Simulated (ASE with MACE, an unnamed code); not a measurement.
# Site preference of Ti in place of W in Σ13 (510)[001] symmetric tilt boundary in W with 12 % Re, 8 of 8 solute atoms at the boundaries (64 atoms), part 2 of 3

Aim: make Ti in place of W at several sites of Σ13 (510)[001] symmetric tilt boundary in W with 12 % Re, 8 of 8 solute atoms at the boundaries (64 atoms), relax each, and compare their energies.

unnamed code; Kohn-Sham DFT, PBE, PAW (set soft_2), plane waves.

The cell: 8 Re and 56 W. Spin–orbit coupling is left out.

So far. Step 2 (Single point at the start): The r.m.s. force at the start is 0.51 eV/Å. Step 3 (Relaxation): The relaxation converged after 7 steps, 2.96 eV below its start, with a largest force component of 0.043 eV/Å.

## Step 4: Single point at the relaxed geometry

One more single point at the end of the walk gives the fuller output and checks the residual forces.

Contents of input.yaml:

```yaml
crystal:
  lattice:
    - [6.34611, 0.0, 0.0]
    - [-1.58653, 8.08974, 0.0]
    - [0.0, 0.0, 20.84326]
  atoms:
    - { symbol: Re, position: [0.09423, 0.37857, 0.99868] }
    - { symbol: Re, position: [0.20734, 0.81805, 0.00675] }
    - { symbol: Re, position: [0.2914, 0.15622, 0.06333] }
    - { symbol: W, position: [0.38699, 0.55239, 0.07785] }
    - { symbol: W, position: [0.48044, 0.9205, 0.11024] }
    - { symbol: W, position: [0.08004, 0.31473, 0.14534] }
    [... 52 atom lines left out ...]
    - { symbol: W, position: [0.55636, 0.23106, 0.70693] }
    - { symbol: W, position: [0.65272, 0.61334, 0.673] }
    - { symbol: W, position: [0.74719, 0.99201, 0.64554] }
    - { symbol: W, position: [0.84658, 0.38972, 0.61227] }
    - { symbol: Re, position: [0.93752, 0.75567, 0.58038] }
    - { symbol: W, position: [0.53816, 0.1566, 0.56329] }
kpoints:
  mp_grid: { grid: [3, 2, 1] }
hamiltonian:
  xc: pbe
scf:
  occupations: { method: fermi_dirac, width: 0.1 }
output:
  forces: true
  stress: true
  populations: true
  dos:
    method: { smearing: { sigma: 0.08 } }
    de: 0.1
    projected:
      site_lists:
        Re: [Re]
        W: [W]
        lower_grain: [0, 1, 2, 3, 4, 5, 6, 7, 8, 9, 10, 11, 12, 13, 14, 15, 16, 17, 32, 33, 34, 35, 36, 37, 38, 39, 40, 41, 42, 43, 44, 45, 46, 47, 48, 49]
        upper_grain: [18, 19, 20, 21, 22, 23, 24, 25, 26, 27, 28, 29, 30, 31, 50, 51, 52, 53, 54, 55, 56, 57, 58, 59, 60, 61, 62, 63]
  eigenvalues: true
  write_density: true
  write_potential: true
  volumetric_format: npy
```

On the command line:

```
$ dft run input.yaml --threads 6 --pin off --max-ram 102400MiB --backend cuda --events-out ev --progress --plain --runs-dir out
```

Numbers of over 12 decimals in the logs are rounded to 6 here.

The log of the run:

```text
[...]
GPU FFT provider: cuFFT
GPU libraries: cuBLAS 13.8.2, cuFFT 12.4.0, cuSOLVER 12.3.4
Crystal: 64 atoms, lattice volume = 1070.059 Å³
Basis set: ecut = 420 eV, 20913 PW (Γ), exchange–correlation on 90×120×288 points (8 copies of the dense FFT grid, shifted against one another)
Bands: 543, of which v1, the nominal top of the filled ones, is band 452 counted from 1 (451 counted from 0)
Symmetry: 1 space group operations
[...]
k-points: 4 of 6 (time reversal used)
[...]
GPU buffer pool allocated for 388800 grid points (all kernels)
[...]
SCF iter   1: F=—  HF=-668481.359153 eV  |F-HF|=—  |Δ(HF+E_count)|=         —  Δρ=6.59e-3  dr2=1.96e0  ethr=1.77e-3  ⟨swp⟩=4.0  Hψ=7065  notcnv=0
[...]
SCF iter   8: F=-668481.244486 eV  HF=-668481.244486 eV  |F-HF|=5.70e-9  |Δ(HF+E_count)|=   1.06e-8  Δρ=6.27e-7  dr2=9.75e-9  ethr=1.11e-11  ⟨swp⟩=15.2  Hψ=14669  notcnv=0
SCF 1 converged in 8 iterations: F = -668481.244486 eV  dr2 = 9.75e-9
[...]
SCF converged after 8 iterations
Free energy (F): -668481.244486 eV
[...]
Internal energy: -668480.039839 eV  (E = F + TS)
E sigma→0 (E₀):  -668480.642163 eV
Entropy (-TS):   -1.204646 eV (-18.823 meV/atom)
Fermi energy:    21.178241 eV
[...]
--- Forces (eV/Å), atoms counted from 1 ---
  atom   1  Re     0.03019344     0.00170419     0.04047816
  atom   2  Re    -0.00578712    -0.00270230     0.02692107
  atom   3  Re    -0.01138977     0.01730437     0.00281252
  atom   4  W     -0.01503261    -0.00670802     0.00382490
  atom   5  W     -0.01856245    -0.01406110    -0.00760180
  atom   6  W      0.01433396    -0.01507910    -0.02417677
  atom   7  W      0.00749194     0.00676420     0.00948848
  atom   8  W      0.00207489     0.00276276     0.01596379
  atom   9  W     -0.00673738    -0.00486831    -0.00264398
  atom  10  W     -0.00377054     0.00445763    -0.00183784
  atom  11  W     -0.00004363    -0.00209456     0.00465596
  atom  12  W      0.00183812     0.00447496     0.00481826
  atom  13  W      0.00252252    -0.00233426    -0.01054912
  atom  14  W     -0.00152743    -0.01231472    -0.00504660
[...]
atom  63  Re     0.00071023     0.01025510     0.00290635
  atom  64  W      0.00600176     0.00997554    -0.00115082
  max |Σ_I F_I| component: 1.80e-5 eV/Å
--- Stress (GPa, compression-positive) ---
       -6.520698      -0.207524       0.059357
       -0.207524      -6.555828       0.512084
        0.059357       0.512084      -7.191628
  P = ⅓ Tr σ = -6.7561 GPa (-67.561 kbar)
--- Band table (eV) ---
[...]
--- Löwdin populations: 64 sites ---
  site symbol       q [e]
     0     Re     14.8217
     1     Re     14.8529
     2     Re     14.8272
[...]
63      W     13.8844
  spilling = 0.010095 (of n_electrons = 904.000000)
```

The job ended after 7.2 s (1 × NVIDIA H100 80GB HBM3 with 6 threads of AMD EPYC 7R13 (Zen 3), shared host; peak memory 2.1 GiB; 13 s of CPU time).

That memory is the host's; the program planned 20.5 GiB on the GPU.

Read from the output:

* free energy: -668481.2445 eV
* free energy per atom: -10445.0194 eV/atom
* SCF cycles: 8
* pressure: -6.756 GPa
* r.m.s. force component: 0.01217 eV/Å
* longest force: 0.05599 eV/Å
* Fermi energy: 21.18 eV
* levels partly filled by over 2 per cent: 67
* spilling of the projection: 0.01009

By region:

```csv
region,atoms,mean length of the force (eV/Å)
lower grain,36,0.017
upper grain,28,0.018
```

States in the cell by windows of 0.5 eV, zero at the Fermi level; the larger projections on atomic orbitals stand beside the total:

```csv
from (eV),to (eV),total,W d,lower grain,upper grain,Re d,W s
-10,-9.5,0.0,0.0,0.0,0.0,0.0,0.0
-9.5,-9,0.3,0.0,0.2,0.2,0.0,0.3
-9,-8.5,1.5,0.0,0.8,0.7,0.0,1.2
-8.5,-8,2.8,0.1,1.5,1.3,0.0,2.4
-8,-7.5,2.4,0.1,1.4,1.0,0.0,1.9
-7.5,-7,2.8,0.2,1.5,1.2,0.0,2.1
-7,-6.5,6.1,0.9,3.3,2.8,0.1,4.3
-6.5,-6,8.9,2.5,4.7,4.2,0.4,5.1
-6,-5.5,16.0,8.2,8.6,7.4,1.3,5.4
-5.5,-5,29.2,17.8,15.7,13.4,3.2,6.8
-5,-4.5,27.7,19.2,15.6,12.0,3.5,4.0
-4.5,-4,28.9,21.3,16.1,12.7,3.9,2.8
-4,-3.5,24.2,18.5,13.4,10.6,3.9,1.2
-3.5,-3,39.6,31.6,21.1,18.1,6.4,0.7
-3,-2.5,43.4,35.7,24.1,18.7,5.6,0.9
-2.5,-2,43.5,34.2,23.7,18.6,5.3,2.0
-2,-1.5,44.7,34.1,24.9,18.1,4.9,3.2
-1.5,-1,31.2,22.9,17.4,12.0,3.2,2.6
-1,-0.5,19.0,13.9,10.5,7.4,2.5,1.1
-0.5,0,18.6,13.7,10.0,7.3,2.5,0.8
0,0.5,22.0,16.7,11.6,9.2,3.1,0.7
0.5,1,25.8,20.0,13.9,10.6,3.7,0.6
1,1.5,30.5,24.7,17.0,12.6,4.0,0.7
1.5,2,34.5,28.0,18.8,14.9,4.8,0.7
```

The curve was stored every 0.100 eV, coarse against its broadening of 0.08 eV, so these counts are rough.

The stored curve holds about 391 of the 904 electrons; the rest, give or take the few that broadening carries across the Fermi level, lie in deeper levels below its range.

The levels nearest the highest filled one (over half full), pooled over k-points and spins:

```csv
level less the highest filled one (eV),occupation
-0.072,1.49
-0.0695,1.48
-0.0122,1.23
-0.0082,1.21
-0.0025,1.18
0,1.17
0.0508,0.92
0.0731,0.811
0.0745,0.804
0.0837,0.76
0.0968,0.7
0.109,0.647
```

Planar average of the electrostatic potential energy along the normal, with the Fermi level as zero, after a running mean with a triangular window 4 Å wide at its base:

```csv
height (Å),potential energy (eV)
0.0,-10.56
0.6,-10.79
1.2,-11.34
1.7,-11.85
2.3,-12.01
2.9,-12.12
3.6,-12.14
4.2,-12.19
4.8,-12.29
5.4,-12.30
5.9,-12.22
6.5,-12.13
7.1,-12.11
7.7,-12.00
8.3,-11.76
8.8,-11.42
9.4,-10.80
10.0,-10.42
10.7,-10.46
11.3,-10.80
11.9,-11.49
12.4,-11.93
13.0,-12.14
13.6,-12.26
14.2,-12.23
14.8,-12.29
15.3,-12.39
15.9,-12.39
16.5,-12.30
17.1,-12.22
17.8,-12.18
18.4,-11.99
19.0,-11.70
19.5,-11.17
20.1,-10.60
20.7,-10.52
```

Valence density in the ca plane at fractional y = 0.138, with atoms of Re and W within 0.2 Å of it. It is the smooth field of the valence electrons, not physical close to the nuclei.

Values in e/Å³, 9 rows by 16 columns, each cell a mean:
```
0.7 0.5 0.6 0.4 0.7 2.3 0.5 1.6 1.7 0.3 0.5 0.6 0.6 0.4 0.3 1.0
3.3 0.9 0.3 0.4 0.3 0.3 0.2 0.3 0.3 0.3 0.3 0.4 2.4 1.3 0.5 4.1
2.2 0.7 0.4 0.4 0.4 0.6 0.3 0.4 0.5 0.3 0.4 0.4 1.7 0.9 0.4 3.3
0.4 0.5 1.0 0.4 1.2 3.9 0.8 2.6 2.8 0.3 0.8 0.8 0.4 0.3 0.3 0.5
0.3 0.5 1.1 0.4 1.2 4.2 0.9 2.9 3.1 0.4 0.9 0.9 0.3 0.3 0.3 0.4
1.9 0.7 0.4 0.4 0.4 0.7 0.3 0.5 0.6 0.3 0.4 0.4 1.4 0.9 0.3 2.6
3.4 1.0 0.3 0.4 0.3 0.3 0.2 0.2 0.3 0.3 0.3 0.4 2.5 1.5 0.4 4.0
0.8 0.5 0.6 0.4 0.6 1.9 0.5 1.3 1.4 0.3 0.5 0.5 0.7 0.5 0.3 1.2
0.3 0.5 1.3 0.4 1.5 4.8 1.0 3.3 3.6 0.4 1.0 1.0 0.3 0.3 0.3 0.3
```
Columns run along c (16.0 Å, from fractional 0.19 to 0.96 of the cell), rows up along a (6.3 Å). Atoms in or near the plane, at fractional coordinates: W at (0.44, 0.04), W at (0.94, 0.28), W at (0.56, 0.04), W at (0.44, 0.54), W at (0.94, 0.78), W at (0.56, 0.54).

Electrostatic potential energy in the ca plane at fractional y = 0.138, with atoms of Re and W within 0.2 Å of it. With pseudopotentials it is smooth inside the atoms' cores, unlike the true potential.

Values in eV, 9 rows by 16 columns, each cell a mean:
```
  8  15  10  18  10 -15  14  -4  -6  19  12  12  12  16  20   3
-26   5  21  16  19  19  22  20  19  17  19  18 -17  -1  14 -34
-14  10  18  17  17  10  20  15  14  18  18  17  -7   5  16 -25
 18  15   0  18   3 -32   8 -17 -20  19   6   5  18  19  21  14
 19  15  -2  18   2 -34   7 -20 -23  19   4   3  19  20  21  17
-11  11  18  18  17   8  20  12  11  18  17  17  -3   6  19 -18
-28   5  21  16  19  20  22  21  20  17  19  19 -18  -4  16 -33
  6  14  11  18  12 -11  15   0  -2  19  13  13   9  14  20  -1
 21  14  -7  17  -2 -39   4 -25 -27  18   1   1  21  21  21  21
```
Columns run along c (16.0 Å, from fractional 0.19 to 0.96 of the cell; values clipped at the 3rd and 97th percentile), rows up along a (6.3 Å). Atoms in or near the plane, at fractional coordinates: W at (0.44, 0.04), W at (0.94, 0.28), W at (0.56, 0.04), W at (0.44, 0.54), W at (0.94, 0.78), W at (0.56, 0.54).

67 levels are partly filled, by over 2 % (on the run's k-points), as in a metal. Within 0.4 eV of the Fermi level the largest share is W d (80 % of the projected weight).

## Step 5: Ti on a site of W, site W19

The site has 8 bonded neighbours (Re4W4) at 2.74 Å on average, in the upper grain. The change is made in the relaxed cell and the atoms are relaxed again.

Contents of input.yaml:

```yaml
crystal:
  lattice:
    - [6.34611, 0.0, 0.0]
    - [-1.58653, 8.08974, 0.0]
    - [0.0, 0.0, 20.84326]
  atoms:
    [... atom lines 1 to 15 left out ...]
    - { symbol: W, position: [0.04021, 0.16004, 0.43746] }
    - { symbol: W, position: [0.12737, 0.51917, 0.4992] }
    - { symbol: W, position: [0.23107, 0.92677, 0.50063] }
    - { symbol: Ti, position: [0.28424, 0.13788, 0.93998] }
    - { symbol: Re, position: [0.38722, 0.55231, 0.91944] }
    - { symbol: Re, position: [0.47591, 0.90909, 0.88966] }
    - { symbol: W, position: [0.07739, 0.30773, 0.85507] }
    [... atom lines 23 to 64 left out ...]
kpoints:
  mp_grid: { grid: [3, 2, 1] }
hamiltonian:
  xc: pbe
scf:
  occupations: { method: fermi_dirac, width: 0.1 }
output:
  forces: true
  eigenvalues: true
relax:
  f_tol: 0.05
  max_steps: 90
```

The log of the run:

```text
[...]
GPU FFT provider: cuFFT
GPU libraries: cuBLAS 13.8.2, cuFFT 12.4.0, cuSOLVER 12.3.4
Crystal: 64 atoms, lattice volume = 1070.059 Å³
Basis set: ecut = 420 eV, 20913 PW (Γ), exchange–correlation on 90×120×288 points (8 copies of the dense FFT grid, shifted against one another)
Bands: 542, of which v1, the nominal top of the filled ones, is band 451 counted from 1 (450 counted from 0)
Symmetry: 1 space group operations
[...]
k-points: 4 of 6 (time reversal used)
[...]
GPU buffer pool allocated for 388800 grid points (all kernels)
[...]
SCF iter   1: F=—  HF=-660596.985273 eV  |F-HF|=—  |Δ(HF+E_count)|=         —  Δρ=6.89e-3  dr2=3.78e0  ethr=1.77e-3  ⟨swp⟩=4.0  Hψ=7052  notcnv=0
[...]
SCF iter   6: F=-660596.841133 eV  HF=-660596.841138 eV  |F-HF|=5.07e-6  |Δ(HF+E_count)|=   3.16e-6  Δρ=8.26e-6  dr2=5.54e-6  ethr=6.93e-9  ⟨swp⟩=9.5  Hψ=6269  notcnv=0
SCF 1 converged in 6 iterations: F = -660596.841133 eV  dr2 = 5.54e-6
[...]
relax step   1: F+E_penalty+E_count = -660596.84113251 eV  Δ(F+E_penalty+E_count) = +0.000e0 eV  max|allowed force component| = 3.701e-1 eV/Å  Δτ_max = 0.0000 Å  (6 SCF iters, dr2 threshold 6.25e-5 eV, accepted)
[...]
relax step   2: F+E_penalty+E_count = -660596.81519984 eV  Δ(F+E_penalty+E_count) = +2.593e-2 eV  max|allowed force component| = 8.466e-1 eV/Å  Δτ_max = 0.0920 Å  (6 SCF iters, dr2 threshold 8.56e-6 eV, rejected (line search))
[...]
relax step   3: F+E_penalty+E_count = -660596.90277950 eV  Δ(F+E_penalty+E_count) = -6.165e-2 eV  max|allowed force component| = 2.115e-1 eV/Å  Δτ_max = 0.0449 Å  (7 SCF iters, accepted)
[...]
relax step   4: F+E_penalty+E_count = -660596.92999542 eV  Δ(F+E_penalty+E_count) = -2.722e-2 eV  max|allowed force component| = 1.225e-1 eV/Å  Δτ_max = 0.1000 Å  (7 SCF iters, dr2 threshold 2.79e-6 eV, accepted)
[...]
relax step   5: F+E_penalty+E_count = -660596.93568897 eV  Δ(F+E_penalty+E_count) = -5.694e-3 eV  max|allowed force component| = 8.035e-2 eV/Å  Δτ_max = 0.0437 Å  (6 SCF iters, dr2 threshold 4.90e-6 eV, accepted)
[...]
relax step   6: F+E_penalty+E_count = -660596.93425550 eV  Δ(F+E_penalty+E_count) = +1.433e-3 eV  max|allowed force component| = 5.888e-2 eV/Å  Δτ_max = 0.0595 Å  (7 SCF iters, rejected (line search))
[...]
relax step   7: F+E_penalty+E_count = -660596.93815660 eV  Δ(F+E_penalty+E_count) = -2.468e-3 eV  max|allowed force component| = 4.904e-2 eV/Å  Δτ_max = 0.0205 Å  (7 SCF iters, accepted)
SCF converged after 7 iterations
Free energy (F): -660596.938157 eV
[...]
Internal energy: -660595.730383 eV  (E = F + TS)
E sigma→0 (E₀):  -660596.334270 eV
Entropy (-TS):   -1.207773 eV (-18.871 meV/atom)
Fermi energy:    21.055294 eV
[...]
--- Forces (eV/Å), atoms counted from 1 ---
  atom   1  Re     0.01620295     0.00184538    -0.04904298
  atom   2  Re    -0.00137640    -0.00021622     0.00464192
  atom   3  Re     0.01206874    -0.01384735     0.01224742
  atom   4  W     -0.00856222    -0.02048357    -0.00722830
  atom   5  W     -0.00367121     0.01831169     0.00100654
  atom   6  W      0.00526362    -0.00298089     0.01683047
  atom   7  W     -0.00471691    -0.00744931     0.00065443
  atom   8  W     -0.00826585     0.00275866    -0.02436335
  atom   9  W      0.00504531     0.00101332     0.00026370
  atom  10  W      0.00000105    -0.00210260     0.00190973
  atom  11  W     -0.00041033     0.00446718    -0.00518445
  atom  12  W     -0.00409742    -0.00399882     0.00153619
  atom  13  W     -0.00418844    -0.00424581     0.01263902
  atom  14  W      0.00098452    -0.00224699    -0.00276112
[...]
atom  63  Re    -0.00293045    -0.00169509    -0.00085229
  atom  64  W     -0.00921420     0.00226535     0.00214253
  max |Σ_I F_I| component: 2.74e-5 eV/Å
--- Band table (eV) ---
[...]
--- Relaxed structure (7 steps of the walk, 5 accepted, 0 SCFs on fresh bases) ---
  F+E_penalty+E_count = -660596.93815660 eV   max|allowed force component| = 4.904e-2 eV/Å
  atoms:
    - { symbol: Re, position: [0.095506, 0.380406, 0.998731] }
    - { symbol: Re, position: [0.203215, 0.803551, 0.012331] }
    - { symbol: Re, position: [0.294142, 0.163202, 0.064031] }
    - { symbol: W, position: [0.388409, 0.554330, 0.077875] }
[...]
- { symbol: W, position: [0.538122, 0.155880, 0.563166] }
```

Elapsed: 21 s, on 1 × NVIDIA H100 80GB HBM3 with 6 threads; peak memory 1.6 GiB; 49 s of CPU time.

That memory is the host's; the program planned 20.5 GiB on the GPU.

The relaxation converged after 7 steps, 0.0970 eV below its start, with a largest force component of 0.049 eV/Å.

A closer look about the Ti atom, after relaxation: 12 atoms, nearest first, numbered in the order of the input, with positions taken from that point.

```csv
atom,x,y,z,distance (Å)
Ti19,0.00,0.00,0.00,0.00
Re3,0.03,0.31,2.52,2.54
Re21,1.58,-1.77,-1.16,2.64
W53,-1.59,-1.76,-1.17,2.65
W22,-1.58,1.47,-1.83,2.83
W54,1.57,1.49,-1.83,2.83
Re1,-1.57,2.07,1.16,2.85
W33,1.59,2.06,1.17,2.86
Re2,0.03,-2.60,1.45,2.97
W24,0.00,-0.44,-3.05,3.09
W51,3.16,0.13,-0.15,3.16
W51,-3.19,0.13,-0.15,3.19
```

The largest move is 0.16 Å, by Re2.

## Step 6: Ti on a site of W, site W42

The site has 8 bonded neighbours (W8) at 2.76 Å on average, in the lower grain. 

input.yaml, the sections that differ from step 5:

```yaml
crystal:
  lattice:
    - [6.34611, 0.0, 0.0]
    - [-1.58653, 8.08974, 0.0]
    - [0.0, 0.0, 20.84326]
  atoms:
    [... atom lines 1 to 38 left out ...]
    - { symbol: W, position: [0.67477, 0.69405, 0.17211] }
    - { symbol: W, position: [0.77022, 0.07693, 0.20566] }
    - { symbol: W, position: [0.86756, 0.46664, 0.23464] }
    - { symbol: Ti, position: [0.96238, 0.84715, 0.26438] }
    - { symbol: W, position: [0.55954, 0.23484, 0.29354] }
    - { symbol: W, position: [0.65497, 0.61714, 0.32671] }
    - { symbol: W, position: [0.74978, 0.99664, 0.35409] }
    [... atom lines 46 to 64 left out ...]
# kpoints, hamiltonian, scf, output, relax: as in step 5
```

The log of the run:

```text
[...]
GPU FFT provider: cuFFT
GPU libraries: cuBLAS 13.8.2, cuFFT 12.4.0, cuSOLVER 12.3.4
Crystal: 64 atoms, lattice volume = 1070.059 Å³
Basis set: ecut = 420 eV, 20913 PW (Γ), exchange–correlation on 90×120×288 points (8 copies of the dense FFT grid, shifted against one another)
Bands: 542, of which v1, the nominal top of the filled ones, is band 451 counted from 1 (450 counted from 0)
Symmetry: 1 space group operations
[...]
k-points: 4 of 6 (time reversal used)
[...]
GPU buffer pool allocated for 388800 grid points (all kernels)
[...]
SCF iter   1: F=—  HF=-660596.876367 eV  |F-HF|=—  |Δ(HF+E_count)|=         —  Δρ=6.64e-3  dr2=3.95e0  ethr=1.77e-3  ⟨swp⟩=4.0  Hψ=7054  notcnv=0
[...]
SCF iter   5: F=—  HF=-660596.743352 eV  |F-HF|=—  |Δ(HF+E_count)|=   3.23e-3  Δρ=4.08e-5  dr2=1.41e-4  ethr=2.72e-7  ⟨swp⟩=2.0  Hψ=2939  notcnv=0
SCF iter   6: F=-660596.743341 eV  HF=-660596.743347 eV  |F-HF|=5.47e-6  |Δ(HF+E_count)|=   5.30e-6  Δρ=1.05e-5  dr2=5.87e-6  ethr=6.93e-9  ⟨swp⟩=7.5  Hψ=7886  notcnv=0
SCF 1 converged in 6 iterations: F = -660596.743341 eV  dr2 = 5.87e-6
[...]
relax step   1: F+E_penalty+E_count = -660596.74334120 eV  Δ(F+E_penalty+E_count) = +0.000e0 eV  max|allowed force component| = 2.392e-1 eV/Å  Δτ_max = 0.0000 Å  (6 SCF iters, dr2 threshold 6.25e-5 eV, accepted)
[...]
relax step   2: F+E_penalty+E_count = -660596.68461565 eV  Δ(F+E_penalty+E_count) = +5.873e-2 eV  max|allowed force component| = 6.203e-1 eV/Å  Δτ_max = 0.0508 Å  (6 SCF iters, dr2 threshold 3.57e-6 eV, rejected (line search))
[...]
relax step   3: F+E_penalty+E_count = -660596.76489658 eV  Δ(F+E_penalty+E_count) = -2.156e-2 eV  max|allowed force component| = 5.240e-2 eV/Å  Δτ_max = 0.0203 Å  (7 SCF iters, accepted)
[...]
relax step   4: F+E_penalty+E_count = -660596.76666375 eV  Δ(F+E_penalty+E_count) = -1.767e-3 eV  max|allowed force component| = 6.324e-2 eV/Å  Δτ_max = 0.0357 Å  (7 SCF iters, accepted)
[...]
relax step   5: F+E_penalty+E_count = -660596.76693918 eV  Δ(F+E_penalty+E_count) = -2.754e-4 eV  max|allowed force component| = 7.542e-2 eV/Å  Δτ_max = 0.0171 Å  (7 SCF iters, accepted)
[...]
relax step   6: F+E_penalty+E_count = -660596.76763334 eV  Δ(F+E_penalty+E_count) = -6.942e-4 eV  max|allowed force component| = 1.495e-2 eV/Å  Δτ_max = 0.0039 Å  (6 SCF iters, dr2 threshold 5.69e-6 eV, accepted)
[...]
relax step   7: F+E_penalty+E_count = -660596.76763335 eV  Δ(F+E_penalty+E_count) = -1.409e-8 eV  max|allowed force component| = 1.491e-2 eV/Å  Δτ_max = 0.0000 Å  (7 SCF iters, accepted)
SCF converged after 7 iterations
Free energy (F): -660596.767633 eV
[...]
Internal energy: -660595.573871 eV  (E = F + TS)
E sigma→0 (E₀):  -660596.170752 eV
Entropy (-TS):   -1.193762 eV (-18.653 meV/atom)
Fermi energy:    21.021808 eV
[...]
Σ components = -660596.767633   (vs F -660596.767633, Δ=0.00e0)
--- Forces (eV/Å), atoms counted from 1 ---
  atom   1  Re    -0.00038111    -0.00031976     0.01199084
  atom   2  Re    -0.00764169    -0.00018083     0.00148192
  atom   3  Re     0.00134424     0.00107455    -0.00729979
  atom   4  W      0.00020442     0.00242158     0.00416438
[...]
atom  64  W     -0.00241079    -0.00562630     0.00072763
  max |Σ_I F_I| component: 2.31e-7 eV/Å
--- Band table (eV) ---
[...]
--- Relaxed structure (7 steps of the walk, 6 accepted, 0 SCFs on fresh bases) ---
  F+E_penalty+E_count = -660596.76763335 eV   max|allowed force component| = 1.491e-2 eV/Å
  atoms:
    - { symbol: Re, position: [0.094891, 0.378612, 0.998583] }
    - { symbol: Re, position: [0.207881, 0.814030, 0.00962361] }
    - { symbol: Re, position: [0.291819, 0.157455, 0.063464] }
    - { symbol: W, position: [0.387123, 0.552745, 0.078274] }
[...]
- { symbol: W, position: [0.537547, 0.156057, 0.563072] }
```

Wall time 21 s (1 × NVIDIA H100 80GB HBM3 with 6 threads); peak memory 1.6 GiB.

That memory is the host's; the program planned 20.5 GiB on the GPU.

The relaxation converged after 7 steps, 0.0243 eV below its start, with a largest force component of 0.015 eV/Å.

## Step 7: Ti on a site of W, site W37

The site has 8 bonded neighbours (Re2W6) at 2.79 Å on average, in the lower grain. 

Input and log are left out; they have the form of those shown for this kind of step.

Elapsed: 19 s, on 1 × NVIDIA H100 80GB HBM3 with 6 threads of AMD EPYC 7R13 (Zen 3), shared host; peak memory 1.6 GiB; 42 s of CPU time.

That memory is the host's; the program planned 20.5 GiB on the GPU.

The relaxation converged after 6 steps, 0.0595 eV below its start, with a largest force component of 0.041 eV/Å.

(Part 2 of 3 ends here.)

[Logs are printed without paths, hosts, clocks, repeated set-up lines and the standing remarks that a program may print on its own settings, such as how far it seeks lower states.]

[Hosts, paths, dates, database ids (printed as entryN), source tags and the programs' standing remarks are cut or masked in the printed files.]
